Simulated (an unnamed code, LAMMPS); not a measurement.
# Which site? a vacancy of O in glassy 63GeO2-37SiO2 (mol %) (105 atoms), part 3 of 3

Aim: make a vacancy of O at several sites of glassy 63GeO2-37SiO2 (mol %) (105 atoms), relax each, and compare their energies.

unnamed code; Kohn-Sham DFT, PBE, PAW (set soft_2), plane waves.

The cell: 22 Ge, 13 Si and 70 O. The quench rate of 25 K/ps far exceeds what a furnace or splat quench reaches. The network of bonds at the start is that of the classical potential that made the cell. The Brillouin zone is sampled at Γ only, in a cell whose shortest periodic width is 12 Å.

So far. Step 7 (Vacancy of O, site O102): The relaxation converged after 8 steps, 0.787 eV below its start, with a largest force component of 0.048 eV/Å.

## (8) Vacancy of O, site O61

The site has 2 bonded neighbours (SiGe) at 1.72 Å on average. 

Contents of input.yaml:

```yaml
crystal:
  lattice:
    - [11.88987, 0.0, 0.0]
    - [0.0, 11.88987, 0.0]
    - [0.0, 0.0, 11.88987]
  atoms:
    [... atom lines 1 to 57 left out ...]
    - { symbol: O, position: [0.14259, 0.97546, 0.38109] }
    - { symbol: O, position: [0.59055, 0.39674, 0.53364] }
    - { symbol: O, position: [0.0517, 0.19377, 0.3636] }
    - { symbol: O, position: [0.66068, 0.38316, 0.74029] }
    - { symbol: O, position: [0.57163, 0.55727, 0.33361] }
    - { symbol: O, position: [0.9591, 0.62674, 0.33762] }
    - { symbol: O, position: [0.19847, 0.57077, 0.41406] }
    [... atom lines 65 to 104 left out ...]
magnetization:
  spin_polarized: true
kpoints:
  mp_grid: { grid: [1, 1, 1] }
hamiltonian:
  xc: pbe
scf:
  occupations: { method: fermi_dirac, width: 0.025 }
  lower_state_search: "off"
output:
  forces: true
  eigenvalues: true
relax:
  f_tol: 0.05
  max_steps: 90
```

On the command line:

```bash
$ dft run input.yaml --threads 4 --pin off --max-ram 8192MiB --backend cpu --events-out ev --progress --plain --runs-dir out
```

Numbers of over 12 decimals in the logs are rounded to 6 here.

The log of the run:

```text
[...]
Crystal: 104 atoms, lattice volume = 1680.859 Å³
Basis set: ecut = 420 eV, 32795 PW (Γ), exchange–correlation on 160×160×160 points (8 copies of the dense FFT grid, shifted against one another)
Bands: 492, of which v1, the nominal top of the filled ones, is band 387 counted from 1 (386 counted from 0)
Symmetry: 1 space group operations
[...]
k-points: 1
[...]
Starting moments: Σ|m| = 1.2 μB on 2 of 104 sites
[...]
SCF iter   1: F=—  HF=-141974.938868 eV  |F-HF|=—  |Δ(HF+E_count)|=         —  Δρ=4.92e-2 (↑4.78e-2 ↓4.92e-2)  dr2=1.26e2  dr2_m=7.72e-1  M=0.000 μB ∫|m|=0.230 μB  β_m=0.30  ethr=3.10e-3  ⟨swp⟩=6.0  Hψ=3797  notcnv=0  defer=108
[...]
SCF iter   8: F=—  HF=-141937.431192 eV  |F-HF|=—  |Δ(HF+E_count)|=   1.60e-2  Δρ=2.24e-4 (↑2.00e-4 ↓2.24e-4)  dr2=2.98e-3  dr2_m=6.35e-5  M=0.000 μB ∫|m|=0.024 μB  β_m=0.58  ethr=1.66e-6  ⟨swp⟩=2.0  Hψ=1348  notcnv=0  defer=200
[...]
SCF iter  12: F=-141937.431416 eV  HF=-141937.431415 eV  |F-HF|=8.99e-7  |Δ(HF+E_count)|=   2.22e-6  Δρ=9.75e-6 (↑9.75e-6 ↓9.54e-6)  dr2=1.66e-6  dr2_m=9.85e-7  M=0.000 μB ∫|m|=0.004 μB  β_m=0.69  ethr=1.26e-9  ⟨swp⟩=2.5  Hψ=3285  notcnv=0
SCF iter  13: F=-141937.431419 eV  HF=-141937.431418 eV  |F-HF|=8.21e-7  |Δ(HF+E_count)|=   2.30e-6  Δρ=5.82e-6 (↑5.56e-6 ↓5.82e-6)  dr2=1.77e-7  dr2_m=4.54e-7  M=0.000 μB ∫|m|=0.003 μB  ethr=2.14e-10  ⟨swp⟩=2.0  Hψ=2860  notcnv=0
[...]
SCF 1 converged in 13 iterations: F = -141937.431419 eV  dr2 = 1.77e-7
[...]
relax step   1: F+E_penalty+E_count = -141937.43141853 eV  Δ(F+E_penalty+E_count) = +0.000e0 eV  max|allowed force component| = 1.653e0 eV/Å  Δτ_max = 0.0000 Å  (13 SCF iters, dr2 threshold 6.25e-5 eV, accepted)
[... from here on, the SCF cycles and remarks between the steps are left out ...]
relax step   2: F+E_penalty+E_count = -141937.80681753 eV  Δ(F+E_penalty+E_count) = -3.754e-1 eV  max|allowed force component| = 7.628e-1 eV/Å  Δτ_max = 0.1946 Å  (6 SCF iters, dr2 threshold 1.00e-4 eV, accepted)
relax step   3: F+E_penalty+E_count = -141937.99512399 eV  Δ(F+E_penalty+E_count) = -1.883e-1 eV  max|allowed force component| = 8.122e-1 eV/Å  Δτ_max = 0.1980 Å  (7 SCF iters, dr2 threshold 3.64e-5 eV, accepted)
relax step   4: F+E_penalty+E_count = -141938.05559663 eV  Δ(F+E_penalty+E_count) = -6.047e-2 eV  max|allowed force component| = 6.863e-1 eV/Å  Δτ_max = 0.2000 Å  (7 SCF iters, dr2 threshold 1.00e-4 eV, accepted)
relax step   5: F+E_penalty+E_count = -141938.12267237 eV  Δ(F+E_penalty+E_count) = -6.708e-2 eV  max|allowed force component| = 2.850e-1 eV/Å  Δτ_max = 0.0720 Å  (6 SCF iters, dr2 threshold 1.00e-4 eV, accepted)
relax step   6: F+E_penalty+E_count = -141938.13282635 eV  Δ(F+E_penalty+E_count) = -1.015e-2 eV  max|allowed force component| = 1.375e-1 eV/Å  Δτ_max = 0.0203 Å  (5 SCF iters, dr2 threshold 1.40e-5 eV, accepted)
relax step   7: F+E_penalty+E_count = -141938.13308094 eV  Δ(F+E_penalty+E_count) = -2.546e-4 eV  max|allowed force component| = 2.607e-1 eV/Å  Δτ_max = 0.2000 Å  (9 SCF iters, dr2 threshold 3.26e-6 eV, accepted)
relax step   8: F+E_penalty+E_count = -141938.05819205 eV  Δ(F+E_penalty+E_count) = +7.489e-2 eV  max|allowed force component| = 3.815e-1 eV/Å  Δτ_max = 0.2000 Å  (8 SCF iters, dr2 threshold 1.58e-5 eV, rejected (line search))
relax step   9: F+E_penalty+E_count = -141938.14051115 eV  Δ(F+E_penalty+E_count) = -7.430e-3 eV  max|allowed force component| = 2.211e-1 eV/Å  Δτ_max = 0.1000 Å  (11 SCF iters, accepted)
relax step  10: F+E_penalty+E_count = -141938.16007895 eV  Δ(F+E_penalty+E_count) = -1.957e-2 eV  max|allowed force component| = 4.377e-2 eV/Å  Δτ_max = 0.0940 Å  (6 SCF iters, dr2 threshold 3.51e-5 eV, accepted)
relax step  11: F+E_penalty+E_count = -141938.16008281 eV  Δ(F+E_penalty+E_count) = -3.865e-6 eV  max|allowed force component| = 4.359e-2 eV/Å  Δτ_max = 0.0000 Å  (4 SCF iters, accepted)
SCF converged after 4 iterations
Magnetization: 0.0000 μB (387.0000 up, 387.0000 down)
Absolute magnetization: 0.0000 μB (∫|ρ↑−ρ↓|, with the PAW one-centre terms)
[...]
Per-site moments (μB) at R_I (Å): [(8.92016545545074e-10, 0.726292), (8.769929444676061e-10, 0.724656), (-8.266946620271338e-10, 0.723543), (2.4986413196844186e-10, 0.729417), (3.1835684624131888e-9, 0.744283), [...]
Free energy (F): -141938.160083 eV
[...]
Internal energy: -141938.160083 eV  (E = F + TS)
E sigma→0 (E₀):  -141938.160083 eV
Fermi energy:    3.248840 eV
[...]
Σ components = -141938.160083   (vs F -141938.160083, Δ=0.00e0)
--- Forces (eV/Å), atoms counted from 1 ---
  atom   1  Ge     0.00071491    -0.00879017    -0.01907220
  atom   2  Ge    -0.01189365    -0.00648167     0.01144755
  atom   3  Ge    -0.02177317     0.00199474     0.00489016
  atom   4  Ge    -0.01739144     0.00043102    -0.01984327
[...]
atom 104  O      0.00565913     0.00394278    -0.00130423
  max |Σ_I F_I| component: 4.05e-5 eV/Å
--- Band table (eV) ---
[...]
--- Relaxed structure (11 steps of the walk, 10 accepted, 0 SCFs on fresh bases) ---
  F+E_penalty+E_count = -141938.16008281 eV   max|allowed force component| = 4.359e-2 eV/Å
  atoms:
    - { symbol: Ge, position: [0.728148, 0.357420, 0.490939] }
    - { symbol: Ge, position: [0.255771, 0.702687, 0.856869] }
    - { symbol: Ge, position: [0.213672, 0.917992, 0.666279] }
    - { symbol: Ge, position: [0.096302, 0.593268, 0.067106] }
[...]
- { symbol: O, position: [0.292301, 0.583696, 0.766226] }
```

The job ended after 8.5 min (4 threads of Arm Neoverse V2, shared host; peak memory 4.1 GiB).

The relaxation converged after 11 steps, 0.729 eV below its start, with a largest force component of 0.044 eV/Å.

The surroundings of the place of the removed atom, after relaxation: 10 atoms, nearest first, with positions taken from that point. Atoms keep their numbers of the cell before the removal, where the removed atom was number 61.

| atom | x | y | z | distance (Å) | bonds |
| --- | --- | --- | --- | --- | --- |
| Ge7 | -0.48 | -1.14 | 0.67 | 1.41 | 4 |
| Si35 | 0.49 | -0.02 | -1.45 | 1.53 | 4 |
| O80 | 0.76 | 1.59 | -1.34 | 2.21 | 2 |
| O54 | -2.01 | -0.49 | 1.51 | 2.56 | 2 |
| O90 | -0.45 | -2.46 | -0.63 | 2.58 | 2 |
| O36 | 1.88 | -0.88 | -1.54 | 2.59 | 2 |
| O70 | -0.45 | -0.30 | -2.76 | 2.81 | 2 |
| O78 | 0.17 | -2.09 | 2.07 | 2.94 | 2 |
| O59 | 1.64 | 2.12 | 1.90 | 3.28 | 2 |
| O86 | -2.68 | -1.05 | -1.81 | 3.40 | 2 |

The column of bonds counts only the pairs O-Ge within 2.23 Å, O-Si within 2.08 Å, Ge-Si within 2.61 Å; other neighbours, such as metal atoms beside each other in a compound, aren't counted, and periodic images can show an atom twice.

The largest move is 0.43 Å, by O80.

## (9) Vacancy of O, site O47

The site has 2 bonded neighbours (Ge2) at 1.78 Å on average. 

Input and log are left out; they have the form of those shown for this kind of step.

It took 6.5 min on 4 threads of Arm Neoverse V2, shared host; peak memory 4.1 GiB.

The relaxation converged after 8 steps, 0.421 eV below its start, with a largest force component of 0.030 eV/Å.

## (10) Vacancy of O, site O43

The site has 2 bonded neighbours (Si2) at 1.64 Å on average. 

Input and log are left out; they have the form of those shown for this kind of step.

Elapsed: 5.5 min, on 4 threads of Arm Neoverse V2, shared host; peak memory 4.1 GiB.

The relaxation converged after 7 steps, 0.556 eV below its start, with a largest force component of 0.048 eV/Å.

## (11) The sites compared

All these cells hold the same atoms, so their energies can be compared with no chemical potential.

| site | neighbours | mean distance (Å) | atoms within 6 Å | energy over the best site (eV) | before relaxation (eV) | gain on relaxing (eV) |
| --- | --- | --- | --- | --- | --- | --- |
| O83 | Ge2 | 1.79 | 51 | 0.00 | 0.06 | 0.49 |
| O47 | Ge2 | 1.78 | 61 | 0.01 | 0.00 | 0.42 |
| O102 | SiGe | 1.71 | 54 | 0.69 | 1.04 | 0.79 |
| O61 | SiGe | 1.72 | 60 | 0.76 | 1.06 | 0.73 |
| O72 | Si2 | 1.63 | 57 | 1.88 | 2.33 | 0.89 |
| O43 | Si2 | 1.64 | 57 | 2.24 | 2.36 | 0.56 |

Neighbours are those of the relaxed host within 2.23 Å (O-Ge), 2.08 Å (O-Si); other pairs aren't counted.

## (12) Outcome

The cheapest site is O83 (2 neighbours, Ge2); the dearest, O43 (2 neighbours, Si2), costs 2.2 eV more. O47 lies within 0.02 eV of the cheapest, a tie at this tolerance. The make-up of the first shell tracks the energy: each Ge neighbour changes it by about -1.03 eV, over 3 kinds of shell. Relaxation changes the order: the best site before relaxing was O47.

**Limits.** Defects are neutral and interact with their images. The reference ran with fixed occupations, but 6 of the 6 defect cells with fermi-dirac smearing of 0.025 eV, spin polarised. In a disordered cell the relaxation can also rearrange atoms far from the site. In the spin-polarised runs the search for a state of lower energy was switched off. Only 6 of the 70 O sites were tried; unless symmetry makes the others alike to these, a cheaper one may exist. The pressure of -2.1 GPa means that a free cell would contract at this level.

The DFT runs together took 50 min of wall time.

[Logs are printed without paths, hosts, clocks, repeated set-up lines and the standing remarks that a program may print on its own settings, such as how far it seeks lower states.]

[Hosts, paths, dates, database ids (printed as entryN), source tags and the programs' standing remarks are cut or masked in the printed files.]
